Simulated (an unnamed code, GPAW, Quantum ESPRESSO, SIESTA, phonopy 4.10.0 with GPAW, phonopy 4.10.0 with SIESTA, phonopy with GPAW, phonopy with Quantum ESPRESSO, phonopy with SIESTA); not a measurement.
# LiW (Pm-3m): bases and programs for finite displacements, part 2 of 2

How far do programs and bases agree on the phonons of LiW (Pm-3m)?

Quantum ESPRESSO 7.5; DFT LDA, scalar-relativistic, plane waves, JTH PAW pseudopotentials (first level; the others are named where they enter).

So far, highest frequency (cm⁻¹): step 5 (from forces to phonons, Quantum ESPRESSO LDA (own cell)) 572; step 8 (from forces to phonons, GPAW LDA (own cell)) 574.

The structure was built from a prototype and need not be the compound's stable phase.

### 10. Relaxing the cell, SIESTA PBEsol DZP

A level has its own equilibrium cell, which is sought here; levels that aren't relaxed below take the first one's cell. Strictly confined atomic orbitals (DZP) keep the basis small; forces then carry an error of the basis and a ripple from the real-space grid.

This step: DFT PBEsol, numerical atomic orbitals (DZP), PseudoDojo norm-conserving pseudopotentials converted to PSML (SIESTA 5.4.2).

File relax.py:

```python
import os
import numpy as np
from ase.io import read, write
from ase.units import Rydberg
from ase.calculators.siesta import Siesta
from ase.calculators.siesta.parameters import Species
from ase.constraints import FixSymmetry
from ase.optimize import BFGS
from ase.filters import FrechetCellFilter

def calculator(label):
    return Siesta(label='siesta', directory=label, command='mpirun -n 4 siesta < PREFIX.fdf > PREFIX.out', xc='PBEsol', basis_set='DZP',
                  energy_shift=0.005 * Rydberg, mesh_cutoff=800 * Rydberg, spin='non-polarized', pseudo_path=os.path.abspath('pseudo'), symlink_pseudos=True,
                  species=[Species(symbol=e, basis_set='DZP', pseudopotential=e + '.psml') for e in ['Li', 'W']],
                  fdf_arguments={'kgrid.MonkhorstPack': ['14 0 0 0.0', '0 14 0 0.0', '0 0 14 0.0'], 'SCF.DM.Tolerance': 1e-6, 'MaxSCFIterations': 200, 'SCF.MustConverge': True,
                                 'ElectronicTemperature': '0.1 eV', 'SCF.Mixer.Weight': 0.2, 'SCF.Mixer.History': 8, 'Diag.ParallelOverK': True, 'PAO.Polarization.NonPerturbative': True,
                                 'Grid.CellSampling': ['0.5 0.5 0.0', '0.5 0.0 0.5', '0.0 0.5 0.5']})

atoms = read('POSCAR')
atoms.set_constraint(FixSymmetry(atoms, symprec=1e-3))
atoms.calc = calculator('relax')
opt = BFGS(FrechetCellFilter(atoms), trajectory='relax.traj')
if not opt.run(fmax=0.002, steps=80):
    raise RuntimeError('relaxation not converged')
print('cell', atoms.cell.cellpar().round(4), 'volume per atom', round(atoms.get_volume() / len(atoms), 4))
```

File POSCAR:

```
Li W 
 1.0000000000000000
     2.9251730999999994    0.0000000000000000    0.0000000000000000
     0.0000000000000000    2.9251730999999994    0.0000000000000000
     0.0000000000000000    0.0000000000000000    2.9251730999999994
 Li  W  
   1   1
Direct
  0.0000000000000000  0.0000000000000000  0.0000000000000000
  0.5000000000000000  0.5000000000000000  0.5000000000000000
```

The run is started by

```
python relax.py
```

The steps of the relaxation:

```
step  energy less that of the first step (eV)  volume (Å³)
   1                                   0.0000        25.03
   2                                  -0.0051        25.23
   3                                  -0.0102        25.71
   4                                  -0.0103        25.76
```

```csv
"conventional cell, symmetrised",before,after,change
a (Å),2.925,2.953,+1.0 %
b (Å),2.925,2.953,+1.0 %
c (Å),2.925,2.953,+1.0 %
volume (Å³/atom),12.51,12.88,+2.9 %
```

Final coordinates:

```xyz
2
Lattice="2.9532 0.0000 0.0000 0.0000 2.9532 0.0000 0.0000 0.0000 2.9532" Properties=species:S:1:pos:R:3 pbc="T T T"
Li    0.0000    0.0000    0.0000
W     1.4766    1.4766    1.4766
```

Worked out from the results:

```yaml
volume_per_atom: 12.88 Å³
```

Its volume is 2.9 % above that of the first level.

### 11. Displaced cells, SIESTA PBEsol DZP (own cell)

File forces.py:

```python
import os
import numpy as np
from ase.io import read, write
from ase.units import Rydberg
from ase.calculators.siesta import Siesta
from ase.calculators.siesta.parameters import Species
from glob import glob

def calculator(label):
    return Siesta(label='siesta', directory=label, command='mpirun -n 4 siesta < PREFIX.fdf > PREFIX.out', xc='PBEsol', basis_set='DZP',
                  energy_shift=0.005 * Rydberg, mesh_cutoff=800 * Rydberg, spin='non-polarized', pseudo_path=os.path.abspath('pseudo'), symlink_pseudos=True,
                  species=[Species(symbol=e, basis_set='DZP', pseudopotential=e + '.psml') for e in ['Li', 'W']],
                  fdf_arguments={'kgrid.MonkhorstPack': ['6 0 0 0.0', '0 6 0 0.0', '0 0 6 0.0'], 'SCF.DM.Tolerance': 1e-6, 'MaxSCFIterations': 200, 'SCF.MustConverge': True,
                                 'ElectronicTemperature': '0.1 eV', 'SCF.Mixer.Weight': 0.2, 'SCF.Mixer.History': 8, 'Diag.ParallelOverK': True, 'PAO.Polarization.NonPerturbative': True,
                                 'Grid.CellSampling': ['0.5 0.5 0.0', '0.5 0.0 0.5', '0.0 0.5 0.5']})

forces = []
for name in sorted(glob('POSCAR-*')):
    atoms = read(name, format='vasp')
    atoms.calc = calculator(name.replace('POSCAR', 'disp'))
    forces.append(atoms.get_forces())
    print(name, 'energy', round(atoms.get_potential_energy(), 6), 'eV  largest force', round(float(abs(forces[-1]).max()), 5), 'eV/A', flush=True)
np.save('forces.npy', np.array(forces))
```

File POSCAR:

```
Li W 
 1.0000000000000000
     2.9531864000000003    0.0000000000000000    0.0000000000000000
     0.0000000000000000    2.9531864000000003    0.0000000000000000
     0.0000000000000000    0.0000000000000000    2.9531864000000003
 Li  W  
   1   1
Direct
  0.0000000000000000  0.0000000000000000  0.0000000000000000
  0.5000000000000000  0.5000000000000000  0.5000000000000000
```

File displace.py:

```python
import phonopy
from phonopy.interface.calculator import read_crystal_structure, write_supercells_with_displacements

cell, info = read_crystal_structure('POSCAR', interface_mode='vasp')
ph = phonopy.Phonopy(cell, supercell_matrix=[2, 2, 2], primitive_matrix='P')
ph.generate_displacements(distance=0.02)
write_supercells_with_displacements('vasp', ph.supercell, ph.supercells_with_displacements)
ph.save('phonopy_disp.yaml')
print(len(ph.supercells_with_displacements), 'displaced supercells of', len(ph.supercell), 'atoms')
```

The run is started by

```
python displace.py
python forces.py
```

Worked out from the results:

| Quantity | Value |
| --- | --- |
| net force left over, by displaced cell | 7.00e-5, 6.30e-4 eV/Å |

The largest force components lie between 0.082 and 0.16 eV/Å.

### 12. Force constants by phonopy, SIESTA PBEsol DZP (own cell)

File phonons.py:

```python
import numpy as np
import phonopy

ph = phonopy.load('phonopy_disp.yaml', produce_fc=False, is_nac=False)
f = np.load('forces.npy')
ph.forces = f - f.mean(axis=1, keepdims=True)
ph.produce_force_constants()
ph.symmetrize_force_constants()
ph.run_mesh([2, 2, 2], is_gamma_center=True)
for q, w, x in zip(ph.mesh.qpoints, ph.mesh.weights, ph.mesh.frequencies):
    print('q', np.round(q, 4), 'weight', w, 'THz', np.round(x, 3))
ph.run_mesh([15, 15, 15], is_gamma_center=True)
ph.run_thermal_properties(temperatures=[100, 300], cutoff_frequency=0.05)
for t, F, S, C in zip(*ph.thermal_properties.thermal_properties):
    print(f'T {t:.0f} K  F {F:.3f} kJ/mol  S {S:.3f} J/K/mol  Cv {C:.3f} J/K/mol')
```

The run is started by

```
python phonons.py
```

Worked out from the results:

```yaml
share_of_modes_beyond_3i_cm_minus1_on_the_dense_interpolated_mesh: 0.3
lowest_frequency_on_the_path: -130.3 cm⁻¹
highest_optical_zone_centre_mode_no_lo_to_term: 570.4 cm⁻¹
lowest_optical_zone_centre_mode: 570.4 cm⁻¹
lowest_mode_on_the_q_mesh_acoustic_ones_at_the_zone_centre_apart: -130.3 cm⁻¹
```

No LO-TO term; unit eigenvectors of the mass-weighted matrix. The modes at Γ (shares of kinetic energy by element, %):

```
mode  frequency (cm⁻¹)  symmetry  Li %  W %
   1               0.0       T1u     4   96
   2               0.0       T1u     4   96
   3               0.0       T1u     4   96
   4             570.4       T1u    96    4
   5             570.4       T1u    96    4
   6             570.4       T1u    96    4
```

Frequencies (cm⁻¹) at each irreducible wavevector; negative means imaginary. Frequencies by wavevector:

```csv
q (fractions),star,mode 1,mode 2,mode 3,mode 4,mode 5,mode 6
0 0 0,1,0,0,0,570.4,570.4,570.4
-0.5 0 0,3,-32.04,94.75,94.75,535.6,535.6,555.7
-0.5 -0.5 0,3,-130.3,-130.3,65.2,568.6,573.7,573.7
-0.5 -0.5 -0.5,1,-95.18,-95.18,-95.18,548.1,548.1,548.1
```

The thermal lines of the log leave the imaginary modes out and are not taken as results.

The top of the spectrum, reached at another wavevector, goes from 572.3 cm⁻¹ in the first level to 573.7 cm⁻¹, in a cell 2.9 % larger.

### 13. Side by side: Quantum ESPRESSO LDA JTH PAW 50 (own cell) and SIESTA PBEsol DZP (own cell)

Modes are paired by rank here, not by symmetry.

Worked out from the results:

```yaml
root_mean_square_difference: 4.46 cm⁻¹
largest_difference: 9.5 cm⁻¹
root_mean_square_difference_on_the_path: 4 cm⁻¹
largest_difference_on_the_path: 25.1 cm⁻¹
```

The 12 of 21 modes that differ most. Frequencies side by side:

| q (reciprocal lattice) | mode | Quantum ESPRESSO LDA JTH PAW 50 (own cell) (cm⁻¹) | SIESTA PBEsol DZP (own cell) (cm⁻¹) |
| --- | --- | --- | --- |
| 0 0 0 | 4 | 572.3 | 570.4 |
| 0 0 0 | 5 | 572.3 | 570.4 |
| 0 0 0 | 6 | 572.3 | 570.4 |
| -0.5 0 0 | 1 | -26.7 | -32.04 |
| -0.5 0 0 | 6 | 550.5 | 555.7 |
| -0.5 -0.5 0 | 3 | 68.2 | 65.2 |
| -0.5 -0.5 0 | 4 | 564.2 | 568.6 |
| -0.5 -0.5 0 | 5 | 564.2 | 573.7 |
| -0.5 -0.5 0 | 6 | 571.4 | 573.7 |
| -0.5 -0.5 -0.5 | 4 | 539.5 | 548.1 |
| -0.5 -0.5 -0.5 | 5 | 539.5 | 548.1 |
| -0.5 -0.5 -0.5 | 6 | 539.5 | 548.1 |

Lines: Quantum ESPRESSO LDA JTH PAW 50 (own cell). The phonon branches at the labelled points (cm⁻¹):

| point | branch 1 | branch 2 | branch 3 | branch 4 | branch 5 | branch 6 |
| --- | --- | --- | --- | --- | --- | --- |
| Γ | 0 | 0 | 0 | 572 | 572 | 572 |
| halfway | -22 | 65 | 65 | 555 | 555 | 562 |
| X | -27 | 95 | 95 | 536 | 536 | 550 |
| halfway | -96 | -65 | 83 | 550 | 554 | 558 |
| M | -130 | -130 | 68 | 564 | 564 | 571 |
| halfway | -95 | 66 | 74 | 550 | 554 | 562 |
| Γ | 0 | 0 | 0 | 572 | 572 | 572 |
| halfway | -66 | -66 | 15 | 552 | 556 | 556 |
| R | -94 | -94 | -94 | 540 | 540 | 540 |
| halfway | -105 | -83 | 24 | 550 | 555 | 556 |
| X | -27 | 95 | 95 | 536 | 536 | 550 |
| R | -94 | -94 | -94 | 540 | 540 | 540 |
| halfway | -114 | -114 | -46 | 552 | 552 | 556 |
| M | -130 | -130 | 68 | 564 | 564 | 571 |

The same for SIESTA PBEsol DZP (own cell):

| point | branch 1 | branch 2 | branch 3 | branch 4 | branch 5 | branch 6 |
| --- | --- | --- | --- | --- | --- | --- |
| Γ | 0 | 0 | 0 | 570 | 570 | 570 |
| X | -32 | 95 | 95 | 536 | 536 | 556 |
| M | -130 | -130 | 65 | 569 | 574 | 574 |
| Γ | 0 | 0 | 0 | 570 | 570 | 570 |
| R | -95 | -95 | -95 | 548 | 548 | 548 |
| X | -32 | 95 | 95 | 536 | 536 | 556 |
| R | -95 | -95 | -95 | 548 | 548 | 548 |
| M | -130 | -130 | 65 | 569 | 574 | 574 |

Differences on the mesh leave out the acoustic modes at Γ and count each listed wavevector once.

The largest difference on the solved modes is 9.5 cm⁻¹, 1.7 % of the first level's highest frequency, between 564 and 574 cm⁻¹ as paired by rank; along the path, away from Γ and branch by branch, the interpolated bands part by up to 25 cm⁻¹.

### 14. Displaced cells, GPAW LDA sz(dzp)

Atomic orbitals (sz(dzp)) on a grid make a smaller and less complete basis than plane waves.

This step: DFT LDA, scalar-relativistic, numerical atomic orbitals (sz(dzp)), GPAW PAW setups (GPAW 26.7.0).

File forces.py:

```python
import os
import numpy as np
from ase.io import read, write
from gpaw import GPAW, FermiDirac
from glob import glob
from ase.parallel import parprint, world

def calculator(label):
    return GPAW(mode='lcao', basis='sz(dzp)', h=0.14, xc='LDA', kpts={'size': (6, 6, 6), 'gamma': True},
                occupations=FermiDirac(0.1), convergence={'density': 1e-7}, maxiter=200, txt=label + '.txt')

forces = []
for name in sorted(glob('POSCAR-*')):
    atoms = read(name, format='vasp')
    atoms.calc = calculator(name.replace('POSCAR', 'disp'))
    forces.append(atoms.get_forces())
    parprint(name, 'energy', round(atoms.get_potential_energy(), 6), 'eV  largest force', round(float(abs(forces[-1]).max()), 5), 'eV/A', flush=True)
if world.rank == 0:
    np.save('forces.npy', np.array(forces))
```

File POSCAR:

```
Li W 
 1.0000000000000000
     2.9251730999999994    0.0000000000000000    0.0000000000000000
     0.0000000000000000    2.9251730999999994    0.0000000000000000
     0.0000000000000000    0.0000000000000000    2.9251730999999994
 Li  W  
   1   1
Direct
  0.0000000000000000  0.0000000000000000  0.0000000000000000
  0.5000000000000000  0.5000000000000000  0.5000000000000000
```

displace.py is that of step 11.

The run is started by

```
python displace.py
mpirun -n 4 gpaw python forces.py
```

Worked out from the results:

| Property | Result |
| --- | --- |
| net force left over, by displaced cell | 9.00e-5, 0.00387 eV/Å |

The largest force components lie between 0.11 and 0.19 eV/Å.

### 15. From forces to phonons, GPAW LDA sz(dzp)

phonons.py is that of step 12.

The run is started by

```
python phonons.py
```

Worked out from the results:

| Quantity | Value |
| --- | --- |
| share of modes beyond 3i cm⁻¹ on the dense interpolated mesh | 0.3309 |
| lowest frequency on the path | -152.0 cm⁻¹ |
| highest optical zone-centre mode (no LO-TO term) | 619.6 cm⁻¹ |
| lowest optical zone-centre mode | 619.6 cm⁻¹ |
| lowest mode on the q mesh (acoustic ones at the zone centre apart) | -152.0 cm⁻¹ |

No LO-TO term; unit eigenvectors of the mass-weighted matrix. The modes at Γ (shares of kinetic energy by element, %):

| mode | frequency (cm⁻¹) | symmetry | Li % | W % |
| --- | --- | --- | --- | --- |
| 1 | 0.0 | T1u | 4 | 96 |
| 2 | 0.0 | T1u | 4 | 96 |
| 3 | 0.0 | T1u | 4 | 96 |
| 4 | 619.6 | T1u | 96 | 4 |
| 5 | 619.6 | T1u | 96 | 4 |
| 6 | 619.6 | T1u | 96 | 4 |

Frequencies (cm⁻¹) at each irreducible wavevector; negative means imaginary. Frequencies by wavevector:

```
 q (fractions)  star  mode 1  mode 2  mode 3  mode 4  mode 5  mode 6
         0 0 0     1       0       0       0   619.6   619.6   619.6
      -0.5 0 0     3   -61.3   90.82   90.82   572.2   572.2   623.3
   -0.5 -0.5 0     3    -152    -152   59.35   606.7   663.3   663.3
-0.5 -0.5 -0.5     1  -134.3  -134.3  -134.3     610     610     610
```

The thermal lines of the log leave the imaginary modes out and are not taken as results.

The top of the spectrum, reached at another wavevector, goes from 572 cm⁻¹ in the first level to 663 cm⁻¹ in the same cell.

### 16. Side by side: Quantum ESPRESSO LDA JTH PAW 50 (own cell) and GPAW LDA sz(dzp)

Worked out from the results:

```
root-mean-square difference             : 52.02 cm⁻¹
largest difference                      : 99.15 cm⁻¹
root-mean-square difference on the path : 49.5 cm⁻¹
largest difference on the path          : 99.1 cm⁻¹
```

The 12 of 21 modes that differ most. Frequencies side by side:

| q (reciprocal lattice) | mode | Quantum ESPRESSO LDA JTH PAW 50 (own cell) (cm⁻¹) | GPAW LDA sz(dzp) (cm⁻¹) |
| --- | --- | --- | --- |
| 0 0 0 | 4 | 572.3 | 619.6 |
| 0 0 0 | 5 | 572.3 | 619.6 |
| 0 0 0 | 6 | 572.3 | 619.6 |
| -0.5 0 0 | 6 | 550.5 | 623.3 |
| -0.5 -0.5 0 | 4 | 564.2 | 606.7 |
| -0.5 -0.5 0 | 5 | 564.2 | 663.3 |
| -0.5 -0.5 0 | 6 | 571.4 | 663.3 |
| -0.5 -0.5 -0.5 | 1 | -93.96 | -134.3 |
| -0.5 -0.5 -0.5 | 2 | -93.96 | -134.3 |
| -0.5 -0.5 -0.5 | 4 | 539.5 | 610 |
| -0.5 -0.5 -0.5 | 5 | 539.5 | 610 |
| -0.5 -0.5 -0.5 | 6 | 539.5 | 610 |

Lines: Quantum ESPRESSO LDA JTH PAW 50 (own cell). The phonon branches at the labelled points (cm⁻¹):

| point | branch 1 | branch 2 | branch 3 | branch 4 | branch 5 | branch 6 |
| --- | --- | --- | --- | --- | --- | --- |
| Γ | 0 | 0 | 0 | 572 | 572 | 572 |
| halfway | -22 | 65 | 65 | 555 | 555 | 562 |
| X | -27 | 95 | 95 | 536 | 536 | 550 |
| halfway | -96 | -65 | 83 | 550 | 554 | 558 |
| M | -130 | -130 | 68 | 564 | 564 | 571 |
| halfway | -95 | 66 | 74 | 550 | 554 | 562 |
| Γ | 0 | 0 | 0 | 572 | 572 | 572 |
| halfway | -66 | -66 | 15 | 552 | 556 | 556 |
| R | -94 | -94 | -94 | 540 | 540 | 540 |
| halfway | -105 | -83 | 24 | 550 | 555 | 556 |
| X | -27 | 95 | 95 | 536 | 536 | 550 |
| R | -94 | -94 | -94 | 540 | 540 | 540 |
| halfway | -114 | -114 | -46 | 552 | 552 | 556 |
| M | -130 | -130 | 68 | 564 | 564 | 571 |

The same for GPAW LDA sz(dzp):

```csv
point,branch 1,branch 2,branch 3,branch 4,branch 5,branch 6
Γ,0,0,0,620,620,620
X,-61,91,91,572,572,623
M,-152,-152,59,607,663,663
Γ,0,0,0,620,620,620
R,-134,-134,-134,610,610,610
X,-61,91,91,572,572,623
R,-134,-134,-134,610,610,610
M,-152,-152,59,607,663,663
```

Differences on the mesh leave out the acoustic modes at Γ and count each listed wavevector once.

The largest difference on the solved modes is 99.2 cm⁻¹, 17 % of the first level's highest frequency, between 564 and 663 cm⁻¹ as paired by rank.

### 17. The ladder

Results are set side by side.

No LO-TO term in any row. Ladder, by row:

| level | volume (Å³/atom) | highest (cm⁻¹) | mean of the real modes (cm⁻¹) | deepest imaginary point, path included (cm⁻¹; 0: none) | zero-point energy (eV/cell) | supercell |
| --- | --- | --- | --- | --- | --- | --- |
| Quantum ESPRESSO LDA JTH PAW 50 (own cell) | 12.52 | 572.3 | 411.1 | -130.1 | – | 2x2x2 |
| GPAW LDA 650 (own cell) | 12.61 | 573.7 | 413.7 | -132 | – | 2x2x2 |
| SIESTA PBEsol DZP (own cell) | 12.88 | 573.7 | 416.5 | -130.3 | – | 2x2x2 |
| GPAW LDA sz(dzp) | 12.52 | 663.3 | 476.3 | -152 | – | 2x2x2 |

The highest mode spans 572.3 to 663.3 cm⁻¹ over the rows.

### 18. What came out

| Property | Result |
| --- | --- |
| space group after relaxation | Pm-3m |
| highest optical zone-centre mode (no LO-TO term) (first level) | 572.3 cm⁻¹ |
| lowest mode on the q mesh (acoustic ones at the zone centre apart) (first level) | -130.1 cm⁻¹ |
| highest frequency, Quantum ESPRESSO LDA JTH PAW 50 (own cell) | 572.3 cm⁻¹ |
| highest frequency, GPAW LDA 650 (own cell) | 573.7 cm⁻¹ |
| highest frequency, SIESTA PBEsol DZP (own cell) | 573.7 cm⁻¹ |
| highest frequency, GPAW LDA sz(dzp) | 663.3 cm⁻¹ |

**Reading.** In the first level's cell, GPAW LDA sz(dzp) misses Quantum ESPRESSO LDA JTH PAW 50 by 9.1 % of its highest frequency (root mean square). Each in its own relaxed cell, GPAW LDA 650 misses Quantum ESPRESSO LDA JTH PAW 50 by 0.65 %, and SIESTA PBEsol DZP, the farthest, misses it by 0.78 % of its highest frequency (root mean square). With Quantum ESPRESSO LDA, LiW is unstable, with a mode at 130i cm⁻¹, and its spectrum reaches 572 cm⁻¹. Of the further levels GPAW LDA 650 (own cell) and SIESTA PBEsol DZP (own cell) stand closest, 0.49 % apart by the same measure. Imaginary modes count as negative numbers here; near zero a small change of the force constants moves a frequency far, so these shares overstate differences in soft modes and another measure could rank the levels otherwise. Where modes are paired by rank, a crossing of modes can hide larger changes than these shares show. These are harmonic frequencies at zero temperature: anharmonic shifts and linewidths and thermal expansion are left out. Spin-orbit coupling is left out, which can matter for the heavy elements here. In a metal the frequencies hang on the k mesh and the smearing, most of all near Kohn anomalies. The runs are without spin polarisation, although the cell has an odd electron count or an open d or f shell, so a magnetic state was not tested. The unnamed code's run uses PAW files made for PBE under another functional. The q mesh stands for a supercell only 5.9 Å across, so branches between the solved wavevectors are rough. The structure is a hypothetical one, built on a prototype. The electrons are smeared by 0.1 eV in the forces, which acts like an electron temperature; in a metal or semimetal, modes can move by several per cent with it and with the k mesh.

[Host names and launcher messages were left out of these logs when they were recorded.]

[Logs are printed without paths, hosts, clocks, repeated set-up lines and the standing remarks that a program may print on its own settings, such as how far it seeks lower states.]

[Hosts, paths, dates, database ids (printed as entryN), source tags and the programs' standing remarks are cut or masked in the printed files.]
